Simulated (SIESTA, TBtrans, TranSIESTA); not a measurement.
# 4 layers of Au in Nb(100), on the host's in-plane sites: electron transport, part 2 of 3

A study of how the conductance of 4 layers of Au in Nb(100), on the host's in-plane sites changes with the level of theory. The current runs along the third cell vector; the first and last atoms are layers of the leads.

SIESTA 5.4.2, TranSIESTA 5.4.2 and TBtrans 5.4.2; PBE, numerical atomic orbitals (DZP), PseudoDojo norm-conserving files converted to PSML; other levels are named step by step (the session's first sound run).

So far. Step 2 (Bulk run of the lead): SIESTA lists orbital radii in bohr. The longest on the lead's atoms, 7.97 bohr, is 4.22 Å, so two such orbitals overlap up to 8.43 Å; the nearest atoms of layers two apart are 8.63 Å apart. The projectors of the pseudopotentials let the Hamiltonian reach a little farther than the overlap. Step 3 (Self-consistent junction, 0 V, case PBE, DZP): The open region is not held to a fixed charge; it ends 0.0068 electron under neutrality, which is small.

## 4. Transmission at zero bias, case PBE, DZP

This step: PBE, numerical atomic orbitals (DZP), PseudoDojo norm-conserving files converted to PSML; open system by non-equilibrium Green functions (TBtrans 5.4.2).

With the Hamiltonian fixed, the transmission follows on an energy grid along the real axis; no further self-consistency is needed.

Contents of TBT.fdf:

```
TS.Voltage 0 eV
%block TBT.k
  16 0 0 0.0
  0 16 0 0.0
  0 0 1 0.0
%endblock TBT.k
%block TBT.Contour.line
  from -1.02 eV to 1.02 eV
  delta 0.04 eV
  method mid-rule
%endblock TBT.Contour.line
TBT.T.Bulk true
TBT.DOS.Gf true
TBT.T.Eig 0
TBT.Elecs.Eta 0.0001 eV
%include DEV.fdf
```

On the command line:

```sh
> OMP_NUM_THREADS=1 mpirun -n 4 tbtrans TBT.fdf > dzp.tbt0.out
```

The log of the run:

```text
[set-up: chosen lines alone; mixer, timer, moment and ruler lines and repeats of a warning are left out throughout]
                           *  WELCOME TO TBtrans  *
reinit: Reading from file TBT.fdf
reinit: System Label: DEV
tbt: Number of transport k-points = 130
tbt: Electronic temperature (reference)             =  300.0000 K
tbt: No applied bias
tbt:           >> Electrodes <<
tbt: >> Left
tbt:   Chemical shift                               =    0.000000 eV
tbt:   Electronic temperature                       =  300.000000 K
tbt:   Electrode self-energy imaginary Eta          =  0.1000E-03 eV
tbt: >> Right
tbt:   Chemical shift                               =    0.000000 eV
tbt:   Electronic temperature                       =  300.000000 K
tbt:   Electrode self-energy imaginary Eta          =  0.1000E-03 eV
ts:              >> TBtrans contour <<
 Left principal cell is perfect!
 Right principal cell is perfect!
Region (8): [A]-device
  [ 5 -- 12 ]
  [ 1 -- 4 ]
  [ 5 -- 8 ]
  [ 13 -- 16 ]
  [ 9 -- 12 ]
Region (3): [TRI] device region
tbt: [memory] sum of electrode and sparse: 8.422 MB
tbt: Estimated file size of DEV.TBT.nc: 7.773 MB
[...]
Currents (ensure entire Fermi function window):
Left -> Right, V [V] / I [A]:  0.00000     V /  0.00000     A
Left -> Right, V [V] / P [W]:  0.00000     V /  0.00000     W
```

Run time: 76 s. Hardware: 4 MPI ranks of Arm Neoverse V2, shared host; peak memory 0.2 GiB.

This step gave:

```yaml
transmission_at_the_fermi_level: 0.7146
open_channels_of_the_lead: 2.680
conductance: 0.7346 G₀
conductance_per_area: 5.16e14 S/m²
```

One spin. The transmission by energy, zero at the Fermi level:

```csv
energy (eV),transmission
-1.000,0.461
-0.960,0.392
-0.880,0.385
-0.840,0.374
-0.800,0.366
-0.720,0.405
-0.680,0.442
-0.640,0.513
-0.600,0.552
-0.560,0.542
-0.520,0.503
-0.440,0.566
-0.400,0.648
-0.360,0.627
-0.280,0.692
-0.240,0.757
-0.200,0.788
-0.160,0.794
-0.120,0.775
-0.080,0.761
-0.040,0.740
0.000,0.715
0.040,0.737
0.080,0.766
0.120,0.740
0.200,0.711
0.240,0.670
0.280,0.643
0.360,0.681
0.400,0.584
0.440,0.535
0.520,0.441
0.560,0.427
0.640,0.411
0.680,0.412
0.720,0.434
0.800,0.471
0.840,0.475
0.880,0.455
0.960,0.414
1.000,0.391
```

At the mean Fermi level; k in fractions of b1, b2. Transmission by k, the first 40 of 130 rows:

```csv
k1,k2,weight,t
-0.4375,0,0.007812,1.434
-0.375,0,0.007812,1.043
-0.3125,0,0.007812,0.5284
-0.25,0,0.007812,0.7716
-0.1875,0,0.007812,0.4006
-0.125,0,0.007812,0.2903
-0.0625,0,0.007812,0.03578
0,0,0.003906,7.45e-6
0.5,0,0.003906,0.898
-0.4375,0.0625,0.007812,1.642
-0.375,0.0625,0.007812,1.396
-0.3125,0.0625,0.007812,1.002
-0.25,0.0625,0.007812,0.1273
-0.1875,0.0625,0.007812,0.05638
-0.125,0.0625,0.007812,0.8188
-0.0625,0.0625,0.007812,0.03125
0,0.0625,0.007812,0.03578
0.0625,0.0625,0.007812,0.03125
0.125,0.0625,0.007812,0.8188
0.1875,0.0625,0.007812,0.05638
0.25,0.0625,0.007812,0.1273
0.3125,0.0625,0.007812,1.002
0.375,0.0625,0.007812,1.396
0.4375,0.0625,0.007812,1.642
0.5,0.0625,0.007812,1.326
-0.4375,0.125,0.007812,1.438
-0.375,0.125,0.007812,1.953
-0.3125,0.125,0.007812,0.5631
-0.25,0.125,0.007812,0.02418
-0.1875,0.125,0.007812,0.004673
-0.125,0.125,0.007812,0.6095
-0.0625,0.125,0.007812,0.8188
0,0.125,0.007812,0.2903
0.0625,0.125,0.007812,0.8188
0.125,0.125,0.007812,0.6095
0.1875,0.125,0.007812,0.004673
0.25,0.125,0.007812,0.02418
0.3125,0.125,0.007812,0.5631
0.375,0.125,0.007812,1.953
0.4375,0.125,0.007812,1.438
```

Mulliken DOS an atom, one spin over height of the atomic layer and energy from the Fermi level.

Ten even steps from '0' (0.08 states/eV) to '9' (2.96 states/eV), each cell a mean:
```
01000010
01000010
01000010
01000010
01000010
02000020
12000021
02000020
12000021
12000021
12000021
11000011
23000032
69000096
21000012
22000022
11000011
11000011
11000011
12000021
11000011
11000011
```
Columns: height of the atomic layer (Å) from 7.47 to 19.0; rows upwards: energy from the Fermi level (eV) from -1 to 1.

One spin. The open channels of the lead by energy, zero at the Fermi level:

```csv
energy (eV),open channels of the lead
-1.000,1.92
-0.960,1.85
-0.880,1.89
-0.840,1.98
-0.800,1.89
-0.720,1.92
-0.680,1.88
-0.640,1.95
-0.560,2.01
-0.520,2.08
-0.440,2.35
-0.400,2.67
-0.360,2.73
-0.280,3.13
-0.240,3.35
-0.200,3.21
-0.120,3.00
-0.080,3.01
-0.040,2.98
0.000,2.68
0.040,2.67
0.080,2.51
0.120,2.45
0.200,2.26
0.240,2.09
0.280,2.04
0.360,1.74
0.400,1.73
0.440,1.69
0.520,1.60
0.560,1.44
0.640,1.35
0.680,1.40
0.720,1.37
0.800,1.37
0.840,1.37
0.880,1.35
0.960,1.38
1.000,1.34
```

One spin; device region. The density of states, device by energy, zero at the Fermi level; read off at these points:

```csv
energy (eV),"density of states, device (states/eV)"
-1.000,2.68
-0.920,2.65
-0.800,2.52
-0.760,5.01
-0.720,2.32
-0.600,3.40
-0.520,2.58
-0.440,3.89
-0.320,3.36
-0.240,3.18
-0.200,23.4
-0.160,3.08
-0.040,2.74
0.000,2.70
0.040,2.88
0.160,3.10
0.240,2.74
0.320,2.79
0.440,3.17
0.520,3.31
0.600,2.07
0.720,1.77
0.800,2.10
0.920,2.60
1.000,1.63
```

The conductance is 0.735 G0. By hand: With G0 = 2e²/h = 77.48 µS, G = 0.735 × 77.48 µS = 56.9 µS, a resistance of 17.6 kΩ a cell. Per area that is a resistance of 0.00194 Ω µm², or 1.42 fΩ m² once the contact resistance of the lead's 2.759 channels (thermal mean) is taken off.

## 5. Self-consistent junction, 0 V, case energy shift 0.02 Ry

This step: PBE, numerical atomic orbitals (DZP), PseudoDojo norm-conserving files converted to PSML; open system by non-equilibrium Green functions (TranSIESTA 5.4.2).

Changed here: energy shift 0.02 Ry. The energy shift sets how far the orbitals reach: a smaller one gives longer tails, which matter for tunnelling. The electrode was run again at this level first.

Contents of DEV.fdf:

```
SystemLabel DEV
NumberOfAtoms 16
NumberOfSpecies 2
%block ChemicalSpeciesLabel
  1 41 Nb
  2 79 Au
%endblock ChemicalSpeciesLabel
LatticeConstant 1.0 Ang
%block LatticeVectors
  3.320000 0.000000 0.000000
  0.000000 3.320000 0.000000
  0.000000 0.000000 26.498578
%endblock LatticeVectors
AtomicCoordinatesFormat Ang
%block AtomicCoordinatesAndAtomicSpecies
  0.000000 0.000000 0.830000 1
  1.660000 1.660000 2.490000 1
  0.000000 0.000000 4.150000 1
  1.660000 1.660000 5.810000 1
  0.000000 0.000000 7.470000 1
  1.660000 1.660000 9.130000 1
  0.000000 0.000000 10.782322 2
  1.660000 1.660000 12.426967 2
  0.000000 0.000000 14.071611 2
  1.660000 1.660000 15.716255 2
  0.000000 0.000000 17.368578 1
  1.660000 1.660000 19.028578 1
  0.000000 0.000000 20.688578 1
  1.660000 1.660000 22.348578 1
  0.000000 0.000000 24.008578 1
  1.660000 1.660000 25.668578 1
%endblock AtomicCoordinatesAndAtomicSpecies
XC.Functional GGA
XC.Authors PBE
PAO.BasisSize DZP
PAO.EnergyShift 0.02 Ry
PAO.SplitNorm 0.15
Mesh.Cutoff 300 Ry
ElectronicTemperature 300 K
Spin non-polarized
MaxSCFIterations 200
SCF.MustConverge true
SCF.DM.Tolerance 0.002
SCF.H.Tolerance 0.03 eV
TS.SCF.DM.Tolerance 0.0001
TS.SCF.H.Tolerance 2.205e-04 Ry
SCF.Mixer.Method Pulay
SCF.Mixer.Weight 0.05
SCF.Mixer.History 10
WriteMullikenPop 1
%block kgrid.MonkhorstPack
  8 0 0 0.0
  0 8 0 0.0
  0 0 2 0.0
%endblock kgrid.MonkhorstPack
%block TS.Elecs
  Left
  Right
%endblock TS.Elecs
%block TS.Elec.Left
  HS ELEC.TSHS
  DM-init bulk
  chemical-potential Left
  semi-inf-direction -A3
  electrode-position 1
  bulk true
  Eta 0.0001 eV
  Out-of-core true
  tbt.Out-of-core false
%endblock TS.Elec.Left
%block TS.Elec.Right
  HS ELEC.TSHS
  DM-init bulk
  chemical-potential Right
  semi-inf-direction +A3
  electrode-position end -1
  bulk true
  Eta 0.0001 eV
  Out-of-core true
  tbt.Out-of-core false
%endblock TS.Elec.Right
%block TS.ChemPots
  Left
  Right
%endblock TS.ChemPots
%block TS.ChemPot.Left
  mu V/2
  contour.eq
    begin
      C-Left
      T-Left
    end
%endblock TS.ChemPot.Left
%block TS.Contour.C-Left
  part circle
  from -130.0 eV + V/2 to -10 kT + V/2
  points 40
  method g-legendre
%endblock TS.Contour.C-Left
%block TS.Contour.T-Left
  part tail
  from prev to inf
  points 10
  method g-fermi
%endblock TS.Contour.T-Left
%block TS.ChemPot.Right
  mu -V/2
  contour.eq
    begin
      C-Right
      T-Right
    end
%endblock TS.ChemPot.Right
%block TS.Contour.C-Right
  part circle
  from -130.0 eV - V/2 to -10 kT - V/2
  points 40
  method g-legendre
%endblock TS.Contour.C-Right
%block TS.Contour.T-Right
  part tail
  from prev to inf
  points 10
  method g-fermi
%endblock TS.Contour.T-Right
TS.Elecs.Neglect.Principal true
TS.Contours.Eq.Pole 2.5 eV
%block TS.Contours.nEq
  neq
%endblock TS.Contours.nEq
%block TS.Contour.nEq.neq
  part line
  from -|V|/2 - 5 kT to |V|/2 + 5 kT
  delta 0.02 eV
  method mid-rule
%endblock TS.Contour.nEq.neq
Diag.ParallelOverK true
SaveElectrostaticPotential true
DM.UseSaveDM true
SolutionMethod transiesta
TS.Voltage 0 eV
TS.SCF.dQ.Converge false
TS.Contours.nEq.Eta 0.005 eV
```

On the command line:

```sh
> OMP_NUM_THREADS=1 mpirun -n 4 siesta DEV.fdf > short.scf0.out
```

The log of the run:

```text
[...]
initatomlists: Number of atoms, orbitals, and projectors:     16   304   316
siesta: k-grid: Number of k-points = 77
ts: Voltage                                         =    0.0000 Volts
Attempting to read DM, EDM from TSDE file... Failed...
Attempting to read DM from file... Failed...
InitMesh: MESH = 36 x 36 x 288 = 373248
[...]
iscf     Eharris(eV)        E_KS(eV)     FreeEng(eV)     dDmax    Ef(eV) dHmax(eV)
[...]
ts-scf:   29   -42028.608670   -42028.583821   -42028.583821  0.000150 -3.043325  0.017977
[...]
ts-scf:   31   -42028.554469   -42028.560442   -42028.560442  0.000200 -3.043325  0.002372
ts-q:   126.186    50.186     1.811    50.186     1.811 -0.553E-02
ts-scf:   32   -42028.556641   -42028.558517   -42028.558517  0.000082 -3.043325  0.001773
[...]
SCF Convergence by DM+H criterion
max |DM_out - DM_in|         :     0.0000819790
max |H_out - H_in|      (eV) :     0.0017725520
     Q(TS) - Q(dev)          :    -0.0055317640
SCF cycle converged after 32 iterations
Total charge                  [Q]  :    231.99447
Excess charge                [dQ]  : -5.53176E-03
siesta:         Total =  -36444.062009
siesta:         Fermi =      -3.043325
Job completed
```

The job ended after 4 min (4 MPI ranks; peak memory 0.98 GiB).

The open region is not held to a fixed charge; it ends 0.0055 electron under neutrality, which is small.

## 6. Transmission at zero bias, case energy shift 0.02 Ry

This step: PBE, numerical atomic orbitals (DZP), PseudoDojo norm-conserving files converted to PSML; open system by non-equilibrium Green functions (TBtrans 5.4.2).

TBT.fdf is that of step 4.

On the command line:

```sh
> OMP_NUM_THREADS=1 mpirun -n 4 tbtrans TBT.fdf > short.tbt0.out
```

The log of the run:

```text
[set-up: chosen lines alone; mixer, timer, moment and ruler lines and repeats of a warning are left out throughout]
                           *  WELCOME TO TBtrans  *
reinit: Reading from file TBT.fdf
reinit: System Label: DEV
tbt: Number of transport k-points = 130
tbt: Electronic temperature (reference)             =  300.0000 K
tbt: No applied bias
tbt:           >> Electrodes <<
tbt: >> Left
tbt:   Chemical shift                               =    0.000000 eV
tbt:   Electronic temperature                       =  300.000000 K
[...]
tbt:   Chemical shift                               =    0.000000 eV
tbt:   Electronic temperature                       =  300.000000 K
tbt:   Electrode self-energy imaginary Eta          =  0.1000E-03 eV
ts:              >> TBtrans contour <<
 Left principal cell is perfect!
 Right principal cell is perfect!
Region (8): [A]-device
  [ 5 -- 12 ]
  [ 1 -- 4 ]
  [ 5 -- 8 ]
  [ 13 -- 16 ]
  [ 9 -- 12 ]
Region (3): [TRI] device region
tbt: [memory] sum of electrode and sparse: 6.822 MB
tbt: Estimated file size of DEV.TBT.nc: 7.773 MB
[...]
Currents (ensure entire Fermi function window):
Left -> Right, V [V] / I [A]:  0.00000     V /  0.00000     A
Left -> Right, V [V] / P [W]:  0.00000     V /  0.00000     W
```

It took 76 s on 4 MPI ranks; peak memory 0.19 GiB.

One spin. The transmission by energy, zero at the Fermi level:

```csv
energy (eV),transmission
-1.000,0.463
-0.960,0.384
-0.880,0.346
-0.840,0.365
-0.800,0.352
-0.720,0.411
-0.680,0.450
-0.640,0.514
-0.600,0.543
-0.560,0.532
-0.520,0.494
-0.440,0.565
-0.400,0.639
-0.360,0.624
-0.280,0.700
-0.240,0.742
-0.200,0.773
-0.160,0.778
-0.120,0.756
-0.080,0.741
-0.040,0.716
0.000,0.700
0.040,0.718
0.080,0.745
0.120,0.728
0.200,0.700
0.240,0.656
0.280,0.624
0.360,0.664
0.400,0.567
0.440,0.521
0.520,0.423
0.560,0.419
0.640,0.406
0.680,0.411
0.720,0.429
0.800,0.464
0.840,0.462
0.880,0.438
0.960,0.401
1.000,0.385
```

The conductance is 0.716 G0, 2.5 % under that of the case PBE, DZP. Per area that is a resistance of 0.00199 Ω µm², or 1.48 fΩ m² once the contact resistance of the lead's 2.780 channels (thermal mean) is taken off.

## 7. The junction at zero bias, case basis SZ

This step: PBE, numerical atomic orbitals (SZ), PseudoDojo norm-conserving files converted to PSML; open system by non-equilibrium Green functions (TranSIESTA 5.4.2).

Changed here: basis SZ. A smaller basis is cheaper as a rule and a larger one more complete; the conductance shows what that is worth. The electrode was run again at this level first.

Edit DEV.fdf of step 5 so:

```diff
@@ -34,4 +34,4 @@
 XC.Authors PBE
-PAO.BasisSize DZP
-PAO.EnergyShift 0.02 Ry
+PAO.BasisSize SZ
+PAO.EnergyShift 0.01 Ry
 PAO.SplitNorm 0.15
```

On the command line:

```sh
> OMP_NUM_THREADS=1 mpirun -n 4 siesta DEV.fdf > sz.scf0.out
```

The log of the run:

```text
[...]
initatomlists: Number of atoms, orbitals, and projectors:     16   160   316
siesta: k-grid: Number of k-points = 77
ts: Voltage                                         =    0.0000 Volts
Attempting to read DM, EDM from TSDE file... Failed...
Attempting to read DM from file... Failed...
InitMesh: MESH = 36 x 36 x 288 = 373248
[...]
iscf     Eharris(eV)        E_KS(eV)     FreeEng(eV)     dDmax    Ef(eV) dHmax(eV)
[...]
ts-scf:   11   -42111.276004   -42111.267091   -42111.267091  0.002288 -3.740246  0.115718
[...]
ts-scf:   13   -42111.287576   -42111.289552   -42111.289552  0.000110 -3.740246  0.012893
ts-q:   127.215    51.156     0.812    51.156     0.812 -0.371E-02
ts-scf:   14   -42111.283432   -42111.287054   -42111.287054  0.000066 -3.740246  0.000135
[...]
SCF Convergence by DM+H criterion
max |DM_out - DM_in|         :     0.0000660323
max |H_out - H_in|      (eV) :     0.0001351074
     Q(TS) - Q(dev)          :    -0.0037083930
SCF cycle converged after 14 iterations
Total charge                  [Q]  :    231.99629
Excess charge                [dQ]  : -3.70839E-03
siesta:         Total =  -36426.284480
siesta:         Fermi =      -3.740246
Job completed
```

Elapsed: 36 s, on 4 MPI ranks; peak memory 0.79 GiB.

The open region is not held to a fixed charge; it ends 0.0037 electron under neutrality, which is small. The largest force on an atom between the electrode layers and over 3 Å from them is 1.2 eV/Å, so this geometry lies well off its minimum at this level.

## 8. Transmission at zero bias, case basis SZ

This step: PBE, numerical atomic orbitals (SZ), PseudoDojo norm-conserving files converted to PSML; open system by non-equilibrium Green functions (TBtrans 5.4.2).

TBT.fdf is that of step 6.

On the command line:

```sh
> OMP_NUM_THREADS=1 mpirun -n 4 tbtrans TBT.fdf > sz.tbt0.out
```

The log of the run:

```text
[set-up: chosen lines alone; mixer, timer, moment and ruler lines and repeats of a warning are left out throughout]
                           *  WELCOME TO TBtrans  *
reinit: Reading from file TBT.fdf
reinit: System Label: DEV
tbt: Number of transport k-points = 130
tbt: Electronic temperature (reference)             =  300.0000 K
tbt: No applied bias
tbt:           >> Electrodes <<
tbt: >> Left
tbt:   Chemical shift                               =    0.000000 eV
tbt:   Electronic temperature                       =  300.000000 K
[...]
tbt:   Chemical shift                               =    0.000000 eV
tbt:   Electronic temperature                       =  300.000000 K
tbt:   Electrode self-energy imaginary Eta          =  0.1000E-03 eV
ts:              >> TBtrans contour <<
 Left principal cell is perfect!
 Right principal cell is perfect!
Region (8): [A]-device
  [ 5 -- 12 ]
  [ 1 -- 4 ]
  [ 5 -- 8 ]
  [ 13 -- 16 ]
  [ 9 -- 12 ]
Region (3): [TRI] device region
tbt: [memory] sum of electrode and sparse: 1.939 MB
tbt: Estimated file size of DEV.TBT.nc: 4.130 MB
[...]
Currents (ensure entire Fermi function window):
Left -> Right, V [V] / I [A]:  0.00000     V /  0.00000     A
Left -> Right, V [V] / P [W]:  0.00000     V /  0.00000     W
```

It took 15 s on 4 MPI ranks; peak memory 0.19 GiB.

One spin. The transmission by energy, zero at the Fermi level:

```csv
energy (eV),transmission
-1.000,0.488
-0.960,0.491
-0.880,0.419
-0.840,0.397
-0.800,0.407
-0.720,0.433
-0.680,0.422
-0.640,0.455
-0.560,0.522
-0.520,0.548
-0.440,0.684
-0.400,0.733
-0.360,0.762
-0.280,0.786
-0.240,0.852
-0.200,0.844
-0.120,0.876
-0.080,0.835
-0.040,0.782
0.000,0.739
0.040,0.677
0.080,0.637
0.120,0.657
0.200,0.641
0.240,0.593
0.280,0.559
0.360,0.542
0.400,0.546
0.440,0.545
0.520,0.570
0.560,0.538
0.640,0.514
0.680,0.503
0.720,0.492
0.800,0.473
0.840,0.469
0.880,0.471
0.960,0.479
1.000,0.437
```

The conductance is 0.735 G0, within 0.5 % of that of the case PBE, DZP. Per area that is a resistance of 0.00194 Ω µm², or 1.44 fΩ m² once the contact resistance of the lead's 2.863 channels (thermal mean) is taken off.

## 9. Self-consistent junction, 0 V, case basis DZ

This step: PBE, numerical atomic orbitals (DZ), PseudoDojo norm-conserving files converted to PSML; open system by non-equilibrium Green functions (TranSIESTA 5.4.2).

Changed here: basis DZ. A smaller basis is cheaper as a rule and a larger one more complete; the conductance shows what that is worth. The electrode was run again at this level first.

Edit DEV.fdf of step 7 so:

```diff
@@ -34,3 +34,3 @@
 XC.Authors PBE
-PAO.BasisSize SZ
+PAO.BasisSize DZ
 PAO.EnergyShift 0.01 Ry
```

On the command line:

```sh
> OMP_NUM_THREADS=1 mpirun -n 4 siesta DEV.fdf > dz.scf0.out
```

The log of the run:

```text
[...]
initatomlists: Number of atoms, orbitals, and projectors:     16   256   316
siesta: k-grid: Number of k-points = 77
ts: Voltage                                         =    0.0000 Volts
Attempting to read DM, EDM from TSDE file... Failed...
Attempting to read DM from file... Failed...
InitMesh: MESH = 36 x 36 x 288 = 373248
[...]
iscf     Eharris(eV)        E_KS(eV)     FreeEng(eV)     dDmax    Ef(eV) dHmax(eV)
[...]
ts-scf:   14   -42033.496565   -42033.481025   -42033.481025  0.000234 -4.329453  0.001637
[...]
ts-scf:   16   -42033.462213   -42033.469892   -42033.469892  0.000196 -4.329453  0.002140
ts-q:   127.300    51.141     0.776    51.141     0.776 -0.667E-02
ts-scf:   17   -42033.464915   -42033.467450   -42033.467450  0.000095 -4.329453  0.000868
[...]
SCF Convergence by DM+H criterion
max |DM_out - DM_in|         :     0.0000954376
max |H_out - H_in|      (eV) :     0.0008679892
     Q(TS) - Q(dev)          :    -0.0066661394
SCF cycle converged after 17 iterations
Total charge                  [Q]  :    231.99333
Excess charge                [dQ]  : -6.66614E-03
siesta:         Total =  -36449.543408
siesta:         Fermi =      -4.329453
Job completed
```

It took 1.9 min on 4 MPI ranks; peak memory 0.9 GiB.

The open region is not held to a fixed charge; it ends 0.0067 electron under neutrality, which is small.

(Continued in part 3 of 3.)

[Logs are printed without paths, hosts, clocks, repeated set-up lines and the standing remarks that a program may print on its own settings, such as how far it seeks lower states.]

[Hosts, paths, dates, database ids (printed as entryN), source tags and the programs' standing remarks are cut or masked in the printed files.]

[The hand estimate by Mott's formula is printed only where it lies within 25 % of the full integral.]
